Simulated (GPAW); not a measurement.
# Ca/Y(0001): dipole along the normal against field, fitted and tested on a withheld row

System: Ca/Y(0001), 4 Y and 1 Ca in the cell. Cell as run: a = 3.650, b = 3.650, c = 27.815 Å, angles 90.0, 90.0, 60.0°, 5 atoms. From the study “Screening of a field by Ca/Y(0001)”.

Method: GPAW, PAW setups; slab in vacuum; induced dipole against applied field (GPAW 26.7.0). Settings shared by all rows: cutoff 400 eV. The in-plane lattice was kept as typed, which isn't the functional's own and leaves some strain; spin-orbit coupling and temperature are left out.

Results; the value marked ? is withheld:

| field (V/Å) | dipole along the normal (e·Å) |
| --- | --- |
| -0.2 | -0.2083 |
| -0.1 | -0.0981 |
| -0.05 | -0.0430 |
| 0 | 0.0121 |
| 0.05 | 0.0672 |
| 0.1 | ? |
| 0.2 | 0.2325 |
| 0.3 | 0.3431 |

Q: What dipole along the normal should the row at field = 0.1 V/Å hold? Fit a suitable law to the other rows.

**Law.** In a weak field the induced dipole is proportional to the field, so the points should lie on a straight line whose intercept is the permanent dipole. In symbols, p = c0 + c1 F, with dipole along the normal in e·Å.

**Fit.** Least squares on 7 rows: the means are 0.0285714 for F and 0.0436429 for the value; the sums about the means are Sxx = 0.179286 and Sxy = 0.197681. So c1 = Sxy/Sxx = 1.10261 and c0 = 0.0436429 − c1 × 0.0285714 = 0.01214.

| field (V/Å) | computed | fit | computed − fit |
| --- | --- | --- | --- |
| -0.2 | -0.2083 | -0.20838 | 0.00008 |
| -0.1 | -0.0981 | -0.09812 | 0.00002 |
| -0.05 | -0.0430 | -0.04299 | -0.00001 |
| 0 | 0.0121 | 0.01214 | -0.00004 |
| 0.05 | 0.0672 | 0.06727 | -0.00007 |
| 0.2 | 0.2325 | 0.23266 | -0.00016 |
| 0.3 | 0.3431 | 0.34292 | 0.00018 |

The slope, 1.1 e Å²/V, is the response of the cell; times 14.40 eV Å it is a polarisability volume α of 15.9 Å³. Over the cell's area of 11.54 Å², 4πα/A = 17.3 Å, which in a slab model is d (1 − 1/ε).

**Prediction.** At field = 0.1 V/Å the law predicts 0.12240 e·Å. The computed value is 0.1222 e·Å, 0.00020 below the prediction (0.2 % of it). The row lies between fitted rows, so this is an interpolation. The miss is 2 times the rms residual of the fit, 0.00010.

Measured cost of this study's runs, whether or not they are used above (GPAW, whole script, PBE, CaY4, 5 atoms, k-mesh 10×10, cutoff 400 eV): 8 runs, 2.4 to 8.3 min each, on 1 thread of Arm Neoverse V2, shared host.

[Hosts, paths, dates, database ids (printed as entryN), source tags and the programs' standing remarks are cut or masked in the printed files.]
